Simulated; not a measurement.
## Stack of 1T-CoCl2 under 1T-VTe2, shifted by two thirds of the diagonal in a perpendicular field

Aim: how the stack of 1T-CoCl2 under 1T-VTe2, shifted by two thirds of the diagonal screens a field along its normal, and what the field does to its bands. A positive field points along +c.

Calculated with an electronic-structure code; plane-wave DFT, PBEsol+U-D3(BJ), built-in PAW.

## (1) The structure

The cell holds 6 atoms: 2 Cl, 1 Co, 2 Te and 1 V. Cell: a = 3.570 Å, b = 3.570 Å, c = 48.402 Å, α = 90.0°, β = 90.0°, γ = 120.0°. Regions: layer 1: 1T-CoCl2, 3 atoms (2 Cl and 1 Co); layer 2: 1T-VTe2, 3 atoms (2 Te and 1 V). Vacuum lies along c.

## (2) Relaxing the slab

The starting cell is a guess, so the in-plane lattice and the atoms are relaxed first, with the slab cut off from its images along the normal.

input.yaml

```yaml
crystal:
  lattice:
    - [3.57, 0.0, 0.0]
    - [-1.785, 3.0917106915, 0.0]
    - [0.0, 0.0, 48.4020861893]
  atoms:
    - { symbol: Cl, position: [0.6666666667, 0.3333333333, 0.4101062901] }
    - { symbol: Co, position: [0.0, 0.0, 0.4288942894], spin: 3.0 }
    - { symbol: Cl, position: [0.3333333333, 0.6666666667, 0.4476822886] }
    - { symbol: Te, position: [0.3333333333, 0.6666666667, 0.5137951414] }
    - { symbol: V, position: [0.6666666667, 0.3333333333, 0.5518444257], spin: 1.0 }
    - { symbol: Te, position: [0.0, 0.0, 0.5898937099] }
  periodic: [true, true, false]
magnetization:
  spin_polarized: true
kpoints:
  mp_grid: { grid: [12, 12, 1] }
hamiltonian:
  xc: pbesol
  dispersion: d3bj
  hubbard:
    sites: [{ species: Co, l: d, u_eff: 3.0 }, { species: V, l: d, u_eff: 2.0 }]
scf:
  occupations: { method: fermi_dirac, width: 0.05 }
  convergence: { dr2_threshold: 1.0e-09 }
relax:
  f_tol: 0.004
  max_steps: 90
  cell: {}
output:
  write_potential: true
  write_density: true
  volumetric_format: npy
```

On the command line:

```sh
$ dft run input.yaml --threads 4 --pin off --max-ram 12288MiB --backend cpu --events-out ev --progress --plain --runs-dir out
```

Numbers of over 12 decimals in the logs are rounded to 6 here.

What it wrote:

```text
Warning: relax.cell: scf.convergence.dr2_threshold = 1e-9 eV is looser than the 1.71542265811e-10 eV advised for a relaxation that steers and ends on the stress (1e-10 eV for each atom of the cell: 6, times the square of relax.cell.stress_2d_tol = 0.05 N/m over 18.7 Å (the atoms' height at the walk's start and 5 Å past either face), 2.673e-2 GPa, over a crystal's default 0.05). What an SCF threshold leaves in a stress goes as its square root, and in the free energy as the threshold itself, and one threshold admits the most on a small cell: [figures from the program's tests cut] Set scf.convergence.dr2_threshold to 1.71542265811e-10 eV or tighter. [rest of the remark cut]
Cl: projections on atomic orbitals take those of the free atom [Ne] 3s2 3p5, of charge +0.00 (hamiltonian.pseudopotentials.projection_atoms); the dataset's partial waves leave at most 2.1e-7 of an orbital's norm unspanned inside its sphere
Co: projections on atomic orbitals take those of the free atom [Ne] 3s2 3p6 3d7 4s2, of charge +0.00 (hamiltonian.pseudopotentials.projection_atoms); the dataset's partial waves leave at most 1.4e-6 of an orbital's norm unspanned inside its sphere
Te: projections on atomic orbitals take those of the free atom [Kr] 4d10 5s2 5p4, of charge +0.00 (hamiltonian.pseudopotentials.projection_atoms); the dataset's partial waves leave at most 7.8e-6 of an orbital's norm unspanned inside its sphere
V: projections on atomic orbitals take those of the free atom [Ne] 3s2 3p6 3d3 4s2, of charge +0.00 (hamiltonian.pseudopotentials.projection_atoms); the dataset's partial waves leave at most 5.8e-7 of an orbital's norm unspanned inside its sphere
Engine: dft, aarch64-unknown-linux-gnu
Pseudopotentials: kind: paw
Pseudopotential: Cl, paw, valence charge 7, recommended cutoff 420 eV (normal), Cl.paw
Pseudopotential: Co, paw, valence charge 17, recommended cutoff 420 eV (normal), Co.paw
Pseudopotential: Te, paw, valence charge 16, recommended cutoff 420 eV (normal), Te.paw
Pseudopotential: V, paw, valence charge 13, recommended cutoff 420 eV (normal), V.paw
Functional definition: PBEsol
  exchange = pbesol_x
  correlation = pbesol_c
Crystal: 6 atoms, lattice volume = 534.234 Å³
Basis set: ecut = 420 eV, 10295 PW (Γ), exchange–correlation on 48×48×648 points (8 copies of the dense FFT grid, shifted against one another)
Bands: 48, of which v1, the nominal top of the filled ones, is band 38 counted from 1 (37 counted from 0)
Symmetry: 6 space group operations
Space group: P3m1 (ITA 156), of the structure as read, at distance tolerance 8.1e-5 Å
Magnetic group: BNS 156.49 (UNI 1279), of the structure as read, at distance tolerance 8.1e-5 Å
k-points: 19 of 144 (time reversal used)
Non-local potential: Cl, projectors of the file, l = 0: 2, l = 1: 2, l = 2: 2
Non-local potential: Co, projectors of the file, l = 0: 3, l = 1: 2, l = 2: 3, l = 3: 1
Non-local potential: Te, projectors of the file, l = 0: 2, l = 1: 2, l = 2: 2, l = 3: 2
Non-local potential: V, projectors of the file, l = 0: 3, l = 1: 2, l = 2: 3, l = 3: 1
PAW form: soft (Blöchl's): semilocal exchange-correlation on the pseudo side does not see the compensation charge
PAW frozen core: Cl, regenerated for the run's functional, and the local potential with it (the file was generated under x = pbe(κ = 0.804, μ = 0.219515), c = pbe(β = 0.066725))
PAW frozen core: Co, regenerated for the run's functional, and the local potential with it (the file was generated under x = pbe(κ = 0.804, μ = 0.219515), c = pbe(β = 0.066725))
PAW frozen core: Te, regenerated for the run's functional, and the local potential with it (the file was generated under x = pbe(κ = 0.804, μ = 0.219515), c = pbe(β = 0.066725))
PAW frozen core: V, regenerated for the run's functional, and the local potential with it (the file was generated under x = pbe(κ = 0.804, μ = 0.219515), c = pbe(β = 0.066725))
PAW one-centre angular grid: Cl, 110 points (default); XC on 64 Gauss nodes
PAW one-centre angular grid: Co, 590 points (default); XC on 64 Gauss nodes
PAW one-centre angular grid: Te, 590 points (default); XC on 64 Gauss nodes
PAW one-centre angular grid: V, 590 points (default); XC on 64 Gauss nodes
Initial density: superposition of atomic densities (neutral atoms: chi_scale 0, normalization atom)
Starting moments: Σ|m| = 4 μB on 2 of 6 sites
Initial wavefunctions: pseudopotential atomic-orbital guess
Functional: x = pbesol(κ = 0.804, μ = 0.123457), c = pbesol(β = 0.046)
SCF iter   1: F=—  HF=-23902.100202 eV  |F-HF|=—  |Δ(HF+E_count)|=         —  Δρ=4.69e-2 (↑9.23e-3 ↓4.69e-2)  dr2=3.98e1  dr2_m=2.74e0  M=2.887 μB ∫|m|=3.353 μB  β_m=0.30  ethr=3.10e-3  ⟨swp⟩=20.4  Hψ=12796  notcnv=0  defer=9
preconditioner: auto → none  [metal: Δε(μ)=0.007 eV  Ē_g=8.738 eV  σ=0.050 eV  W_gap=0.04  n_scr=30 (ndim 8)  ℏωp=10.2 eV  f_vac=0.740  D(μ)=2.43/eV (n_scr^D=12)  sad-step TF]
SCF iter   2: F=—  HF=-23904.209960 eV  |F-HF|=—  |Δ(HF+E_count)|=    2.11e0  Δρ=8.75e-2 (↑4.56e-2 ↓8.75e-2)  dr2=2.87e2  dr2_m=6.61e0  M=6.582 μB ∫|m|=6.828 μB  β_m=1.00  ethr=3.10e-3  ⟨swp⟩=3.8  Hψ=4399  notcnv=0  defer=102
SCF iter   3: F=—  HF=-23903.676575 eV  |F-HF|=—  |Δ(HF+E_count)|=   5.33e-1  Δρ=6.56e-2 (↑5.50e-2 ↓6.56e-2)  dr2=9.73e1  dr2_m=1.33e1  M=2.083 μB ∫|m|=2.689 μB  β_m=0.30  ethr=3.10e-3  ⟨swp⟩=5.1  Hψ=5016  notcnv=0  defer=67
SCF iter   4: F=—  HF=-23901.532428 eV  |F-HF|=—  |Δ(HF+E_count)|=    2.14e0  Δρ=4.22e-2 (↑1.97e-2 ↓4.22e-2)  dr2=2.12e1  dr2_m=4.33e0  M=3.133 μB ∫|m|=3.695 μB  β_m=0.30  ethr=3.10e-3  ⟨swp⟩=4.6  Hψ=3898  notcnv=0  defer=115
SCF iter   5: F=—  HF=-23902.609407 eV  |F-HF|=—  |Δ(HF+E_count)|=    1.08e0  Δρ=4.24e-2 (↑4.24e-2 ↓2.57e-2)  dr2=1.75e2  dr2_m=1.07e0  M=5.208 μB ∫|m|=5.636 μB  β_m=0.30  ethr=3.10e-3  ⟨swp⟩=3.4  Hψ=2985  notcnv=0  defer=103
SCF iter   6: F=—  HF=-23902.067728 eV  |F-HF|=—  |Δ(HF+E_count)|=   5.42e-1  Δρ=2.11e-2 (↑1.05e-2 ↓2.11e-2)  dr2=1.53e1  dr2_m=1.16e0  M=3.715 μB ∫|m|=4.374 μB  β_m=0.30  ethr=3.10e-3  ⟨swp⟩=3.4  Hψ=2894  notcnv=0  defer=87
SCF iter   7: F=—  HF=-23902.101619 eV  |F-HF|=—  |Δ(HF+E_count)|=   3.39e-2  Δρ=9.16e-3 (↑6.43e-3 ↓9.16e-3)  dr2=6.73e-1  dr2_m=1.90e-1  M=4.098 μB ∫|m|=4.842 μB  β_m=0.30  ethr=3.10e-3  ⟨swp⟩=3.7  Hψ=2873  notcnv=0  defer=103
SCF iter   8: F=—  HF=-23902.252633 eV  |F-HF|=—  |Δ(HF+E_count)|=   1.51e-1  Δρ=7.80e-3 (↑5.13e-3 ↓7.80e-3)  dr2=1.95e0  dr2_m=1.29e-1  M=3.931 μB ∫|m|=4.711 μB  β_m=0.30  ethr=8.85e-4  ⟨swp⟩=3.6  Hψ=3015  notcnv=0  defer=112
[...]
SCF iter  52: F=—  HF=-23904.173644 eV  |F-HF|=—  |Δ(HF+E_count)|=   4.52e-9  Δρ=6.87e-7 (↑6.87e-7 ↓4.59e-7)  dr2=2.03e-8  dr2_m=6.00e-10  M=4.549 μB ∫|m|=5.329 μB  β_m=0.33  ethr=2.80e-11  ⟨swp⟩=2.6  Hψ=2959  notcnv=0  defer=104
SCF iter  53: F=—  HF=-23904.173644 eV  |F-HF|=—  |Δ(HF+E_count)|=   3.84e-9  Δρ=8.34e-7 (↑8.34e-7 ↓5.63e-7)  dr2=8.03e-8  dr2_m=7.12e-10  M=4.549 μB ∫|m|=5.329 μB  β_m=0.22  ethr=2.68e-11  ⟨swp⟩=2.7  Hψ=2408  notcnv=0  defer=104  recentre
SCF iter  54: F=—  HF=-23904.173644 eV  |F-HF|=—  |Δ(HF+E_count)|=   3.93e-9  Δρ=5.95e-7 (↑3.76e-7 ↓5.95e-7)  dr2=1.22e-8  dr2_m=6.17e-10  M=4.549 μB ∫|m|=5.329 μB  β_m=0.20  ethr=2.68e-11  ⟨swp⟩=2.7  Hψ=2382  notcnv=0  defer=104
SCF iter  55: F=-23904.173644 eV  HF=-23904.173644 eV  |F-HF|=3.24e-10  |Δ(HF+E_count)|=  4.58e-10  Δρ=2.34e-7 (↑1.10e-7 ↓2.34e-7)  dr2=3.61e-10  dr2_m=9.80e-11  M=4.549 μB ∫|m|=5.329 μB  ethr=1.32e-12  ⟨swp⟩=2.1  Hψ=4975  notcnv=0
WARN: dispersion: an atom stands within reach of a switch of its C6 between two reference coordination numbers of its element: through that C6 alone, e_disp changes by 0.025 eV or more while the distances to its neighbours run over a stretch of 0.05 Å that contains this geometry (sites counted from 0 in the run's list of atoms or, in a supercell that it derives, in that cell's: here a list of 6) — site 1 (Co): coordination number 5.143 (about 4.81 to 5.47 with every neighbour 0.05 Å farther or nearer), switch near 5.352 between the references 2.926 (weight 1.00) and 7.779 (weight 0.00), e_disp changing by some 0.04 eV. [rest of the remark cut]
SCF 1 converged in 55 iterations: F = -23904.173644 eV  dr2 = 3.61e-10
Symmetry: 2 space group operations
k-points: 43 of 144 (time reversal used)
Initial density: read from a saved state, or passed on in memory by an earlier SCF of this step, an earlier step, the calling program or the single point that the run made first
Initial wavefunctions: those read from a saved state, or passed on in memory by an earlier step or the calling program
iter 1 solved again at ethr=1.00e-12 eV; its pass at ethr=1.32e-6 eV (dr2=3.66e-10 eV) is discarded
SCF iter   1: F=—  HF=-23904.173644 eV  |F-HF|=—  |Δ(HF+E_count)|=         —  Δρ=2.34e-7 (↑1.09e-7 ↓2.34e-7)  dr2=3.67e-10  dr2_m=9.79e-11  M=4.549 μB ∫|m|=5.329 μB  ethr=1.00e-12  ⟨swp⟩=1.9  Hψ=26355  notcnv=0
SCF iter   2: F=—  HF=-23904.173649 eV  |F-HF|=—  |Δ(HF+E_count)|=   4.35e-6  Δρ=6.93e-5 (↑3.86e-5 ↓6.93e-5)  dr2=2.17e-4  dr2_m=5.46e-6  M=4.552 μB ∫|m|=5.331 μB  ethr=1.32e-6  ⟨swp⟩=1.0  Hψ=13810  notcnv=0
SCF iter   3: F=—  HF=-23904.173644 eV  |F-HF|=—  |Δ(HF+E_count)|=   4.78e-6  Δρ=8.65e-6 (↑8.39e-6 ↓8.65e-6)  dr2=3.97e-6  dr2_m=1.47e-7  M=4.549 μB ∫|m|=5.329 μB  ethr=3.10e-7  ⟨swp⟩=1.0  Hψ=8604  notcnv=0
SCF iter   4: F=—  HF=-23904.173644 eV  |F-HF|=—  |Δ(HF+E_count)|=   4.43e-7  Δρ=1.41e-6 (↑1.41e-6 ↓6.07e-7)  dr2=4.20e-8  dr2_m=1.01e-9  M=4.549 μB ∫|m|=5.329 μB  ethr=5.85e-9  ⟨swp⟩=1.0  Hψ=8601  notcnv=0
SCF iter   5: F=—  HF=-23904.173644 eV  |F-HF|=—  |Δ(HF+E_count)|=   4.74e-9  Δρ=1.11e-7 (↑6.38e-8 ↓1.11e-7)  dr2=4.28e-10  dr2_m=4.96e-12  M=4.549 μB ∫|m|=5.329 μB  ethr=1.32e-12  ⟨swp⟩=2.9  Hψ=10484  notcnv=0
SCF iter   6: F=-23904.173644 eV  HF=-23904.173644 eV  |F-HF|=4.07e-10  |Δ(HF+E_count)|=    0.00e0  Δρ=1.99e-8 (↑1.83e-8 ↓1.99e-8)  dr2=1.55e-11  dr2_m=3.79e-13  M=4.549 μB ∫|m|=5.329 μB  ethr=1.00e-12  ⟨swp⟩=1.1  Hψ=8947  notcnv=0
a single-point calculation of the run's input, under the relaxation's own `scf.mixing.negative_modes` where the relaxation goes by `scf.lower_state_search: light` itself or types `scf.max_iter`, was made at the relaxed geometry, from the atoms, in 61 SCF iterations in all. It converged -0.0 meV from the relaxation's final energy, with moments (0.14, 2.56, 0.13, -0.12, 1.70, -0.12 Bohr magnetons, atom by atom), which does not count as lower, and the relaxation's result stands. No further magnetic order was relaxed to its end, and one can end lower (see `relax.adjacent_minimum`).
SCF converged after 26 iterations
an eigenvalue changed by more than its tolerance at an iteration that met the thresholds in force, so the SCF went on 2 times, its first undamped step at iteration 24: the last check found none over its tolerance
Magnetization: 4.5489 μB (40.2744 up, 35.7256 down)
Absolute magnetization: 5.3311 μB (∫|ρ↑−ρ↓|, with the PAW one-centre terms)
Spin contamination: 0.2149 ħ² per cell (⟨S²⟩ above its minimum at these occupations)
Per-site moments (μB) at R_I (Å): [(0.137138, 0.994530), (2.556750, 0.994530), (0.133997, 0.995947), (-0.116398, 1.112382), (1.701596, 1.112382), (-0.119833, 1.113238)]
Free energy (F): -23904.173644 eV
Harris-Foulkes:  -23904.173644 eV  (|F-HF|=6.00e-10)
Internal energy: -23904.155026 eV  (E = F + TS)
E sigma→0 (E₀):  -23904.164335 eV
Entropy (-TS):   -0.018619 eV (-3.103 meV/atom)
Fermi energy:    -4.943198 eV
--- Per-component energies (eV) ---
  E_band       = -2239.511676
  E_kinetic    = 1464.158065
  E_local      = -402486.514200  (includes V_loc(G=0)·N_el)
  E_nonlocal   = -131.873054
  E_hartree    = 200593.137140
  E_xc         = -741.841677
  E_vxc        = -814.948883  (∫ρ·V_xc dr)
  E_hubbard    = 2.301305  (on-site DFT+U / exact-exchange correction)
  E_vhub       = -10.391343  (the Hubbard potential's part of the band-sum identity)
  E_paw        = -13027.557062  (= ΣΔE_a)
  E_vpaw       = -1446.218662  (= ΣTr[D̂ρ^β])
  E_aug_tail   = 0.000170  (compensation charges beyond the density's cutoff)
  E_ewald      = 190424.390910
  E_disp       = -1.601216  (pairwise vdW)
  E_core_change = 1.244593  (= ΣΔE_core)
  E_smearing   = -0.018619  (= −TS)
  E_closure    = 0.000000  (closes the sum)
  Σ components = -23904.173644   (vs F -23904.173644, Δ=0.00e0)
--- Forces (eV/Å), atoms counted from 1 ---
  atom   1  Cl     0.00000000     0.00000000    -0.00195299
  atom   2  Co     0.00000000     0.00000000     0.00301611
  atom   3  Cl    -0.00000000    -0.00000000    -0.00090054
  atom   4  Te    -0.00000000    -0.00000000    -0.00002507
  atom   5  V     -0.00000000    -0.00000000     0.00021981
  atom   6  Te     0.00000000     0.00000000    -0.00035946
  max |Σ_I F_I| component: 2.13e-6 eV/Å
--- 2D stress c σ (N/m, compression-positive) ---
       -0.002213       0.000000      -0.000000
        0.000000      -0.002213      -0.000000
       -0.000000      -0.000000      -0.000000
  P = ½ c Tr σ = -0.0022 N/m
--- Band table (eV; the first three rows and the last of 38) ---
  k-point 0 ↑: bands = [... 34 lower, -6.8856, -6.6077, -6.6077, -6.0366, -6.0366, -5.3548, -2.8718, -2.8718, ... 6 higher]
  k-point 1 ↑: bands = [... 34 lower, -6.9363, -6.5934, -6.5523, -6.1199, -5.9921, -5.3909, -3.4181, -2.9718, ... 6 higher]
  k-point 2 ↑: bands = [... 34 lower, -7.0158, -6.8859, -6.4097, -6.3193, -6.0335, -5.5987, -4.1955, -3.2779, ... 6 higher]
  k-point 18 ↓: bands = [... 34 lower, -6.8750, -6.7875, -4.8153, -3.9995, -3.9909, -2.6153, -2.5320, -2.5237, ... 6 higher]
  the weakly bound empty levels are not read free of the cell's end (hubbard_term)
--- Relaxed structure (9 steps of the walk, 9 accepted, 1 SCFs on fresh bases) ---
  F+E_penalty+E_count = -23904.17364424 eV   max|allowed force component| = 3.016e-3 eV/Å   (the final SCF, on the basis selected at the relaxed cell)
  cell:  # Å, volume = 514.3537 Å³
    - [3.502947, 0, 0]
    - [-1.751474, 3.033641, 0]
    - [0, 0, 48.4020861893]
  atoms:
    - { symbol: Cl, position: [0.666667, 0.333333, 0.393899] }
    - { symbol: Co, position: [-1.3694015228948638e-17, 0, 0.421016] }
    - { symbol: Cl, position: [0.333333, 0.666667, 0.448262] }
    - { symbol: Te, position: [0.333333, 0.666667, 0.522805] }
    - { symbol: V, position: [0.666667, 0.333333, 0.559658] }
    - { symbol: Te, position: [1.1615232233371955e-17, 0, 0.596576] }
```

The job ended after 21 min (4 threads of Arm Neoverse V1, shared host; peak memory 4.3 GiB; 80 min of CPU time).

Step by step:

| step | energy less that of the first step (eV) | largest force component (eV/Å) | volume (Å³) |
| --- | --- | --- | --- |
| 1 | 0.0000 | 3.7742 | 534.23 |
| 2 | -0.9728 | 1.8521 | 533.80 |
| 3 | -1.3353 | 1.0261 | 530.68 |
| 4 | -1.4240 | 0.3700 | 533.86 |
| 5 | -1.4858 | 0.1657 | 528.39 |
| 6 | -1.5025 | 0.0810 | 519.36 |
| 7 | -1.5051 | 0.0336 | 515.00 |
| 8 | -1.5054 | 0.0189 | 514.35 |
| 9 | -1.5054 | 0.0030 | 514.35 |
| 10* | -1.5042 | 0.0030 | 514.35 |
| 10* | -1.5042 | 0.0030 | 514.35 |

Relaxation steps marked * repeat the geometry before them on a plane-wave basis chosen anew for their cell, so energy and pressure can jump there.

| cell as run | before | after | change |
| --- | --- | --- | --- |
| a (Å) | 3.570 | 3.503 | -1.9 % |
| b (Å) | 3.570 | 3.503 | -1.9 % |

The atoms that moved most (Å, along periodic axes as changes of fractional coordinates times the final cell, across vacuum about the mean position):

| atom | dx | dy | dz | length |
| --- | --- | --- | --- | --- |
| Cl1 | 0.000 | 0.000 | -0.784 | 0.784 |
| Te4 | 0.000 | 0.000 | 0.436 | 0.436 |
| Co2 | 0.000 | 0.000 | -0.381 | 0.381 |
| V5 | 0.000 | 0.000 | 0.378 | 0.378 |
| Te6 | 0.000 | 0.000 | 0.323 | 0.323 |
| Cl3 | 0.000 | 0.000 | 0.028 | 0.028 |

Final coordinates:

```cif
data_structure
_symmetry_space_group_name_H-M 'P 1'
_symmetry_Int_Tables_number 1
_cell_length_a 3.5029
_cell_length_b 3.5029
_cell_length_c 48.4021
_cell_angle_alpha 90.000
_cell_angle_beta 90.000
_cell_angle_gamma 120.000
_cell_volume 514.35
loop_
_atom_site_label
_atom_site_type_symbol
_atom_site_fract_x
_atom_site_fract_y
_atom_site_fract_z
_atom_site_occupancy
Cl1 Cl 0.66667 0.33333 0.39390 1
Co2 Co 0.00000 0.00000 0.42102 1
Cl3 Cl 0.33333 0.66667 0.44826 1
Te4 Te 0.33333 0.66667 0.52280 1
V5 V 0.66667 0.33333 0.55966 1
Te6 Te 0.00000 0.00000 0.59658 1
```

This step gave:

| Property | Result |
| --- | --- |
| energy at zero smearing | -23904.1643 eV |
| total moment | 4.549 μB |
| site moments | 0.1371, 2.557, 0.1340, -0.1164, 1.702, -0.1198 μB |

Site moment by atom:

| atom | site moment (μB) |
| --- | --- |
| Cl1 | 0.14 |
| Co2 | 2.56 |
| Cl3 | 0.13 |
| Te4 | -0.12 |
| V5 | 1.70 |
| Te6 | -0.12 |

The lattice constant a goes from 3.570 to 3.503 Å.

(Part 1 of 4 ends here.)

[Logs are printed without paths, hosts, clocks, repeated set-up lines and the standing remarks that a program may print on its own settings, such as how far it seeks lower states.]

[Hosts, paths, dates, database ids (printed as entryN), source tags and the programs' standing remarks are cut or masked in the printed files.]

[Maps of the electrostatic potential energy from the program leave out the sawtooth potential of an applied field or a dipole correction, so their vacuum need not be flat; planar profiles and work functions include it.]
